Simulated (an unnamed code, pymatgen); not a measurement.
# YCrIn: calculated diffraction lines

Space group P-6m2 (no. 187), a = 4.7886 Å, c = 3.4089 Å.

```csv
site,atom,x,y,z
1f,In,2/3,1/3,1/2
1a,Y,0,0,0
1d,Cr,1/3,2/3,1/2
```

The structure is made up (other elements in a known structure type) and was relaxed with DFT (PBEsol) in that symmetry; it need not be stable.

Predict the lines for neutrons of λ = 1.594 Å (absorption by In left out), 5° to 90° (lines of intensity 2 or more), with no thermal factor.

```
2θ (°)   d (Å)      I  hkl
22.161  4.1471   13.7  100
35.234  2.6334  100.0  101
38.887  2.3943   74.0  110
45.209  2.0735    3.6  200
53.474  1.7715   48.3  201
55.758  1.7044   13.3  002
60.737  1.5765    4.5  102
61.124  1.5674    4.5  210
68.063  1.4241   67.3  211
70.057  1.3885   57.4  112
70.417  1.3824   28.5  300
74.502  1.3167    3.4  202
83.479  1.1972   23.4  220
87.386  1.1537    5.8  212
87.725  1.1502    2.9  310
```

The strongest lines are 101 at 35.23°, 110 at 38.89° and 211 at 68.06°. Calculated with pymatgen: kinematic powder neutron diffraction, constant wavelength, bound coherent scattering lengths of natural elements, Lorentz factor 1/(sin² θ cos θ), nuclear scattering alone.

Intensity goes as |F|² × multiplicity × Lorentz factor, with F = Σ b exp(−B s²) × Σ exp 2πi(hx + ky + lz) over the elements, s = sin θ/λ (b in fm):

| hkl | s (Å⁻¹) | In: b·T × phase sum | Y: b·T × phase sum | Cr: b·T × phase sum | abs F | m | L | I |
| --- | --- | --- | --- | --- | --- | --- | --- | --- |
| 101 | 0.190 | 4.07 × (0.50+0.87i) | 7.75 × (1.00) | 3.63 × (0.50-0.87i) | 11.6 | 12 | 11.5 | 100.0 |
| 102 | 0.317 | 4.07 × (-0.50-0.87i) | 7.75 × (1.00) | 3.63 × (-0.50+0.87i) | 3.9 | 12 | 4.5 | 4.5 |
| 211 | 0.351 | 4.07 × (0.50+0.87i) | 7.75 × (1.00) | 3.63 × (0.50-0.87i) | 11.6 | 24 | 3.9 | 67.3 |

For 101, |F| is 75 % of what all atoms in phase would give; for 102 it is 25 %.

Run times and hardware (YCrIn), all on 4 threads of Intel Xeon Platinum 8488C (Sapphire Rapids), shared host:

| program | run | level | atoms | k-mesh | cutoff | wall time |
| --- | --- | --- | --- | --- | --- | --- |
| pymatgen | neutron powder pattern | – | – | – | – | 1.1 s |
| unnamed code | cell relaxation | PBEsol, spin-polarised | 3 | 7×7×8 | 420 eV | 23 s |

[Logs are printed without paths, hosts, clocks, repeated set-up lines and the standing remarks that a program may print on its own settings, such as how far it seeks lower states.]

[A formula made up here can match a known compound.]
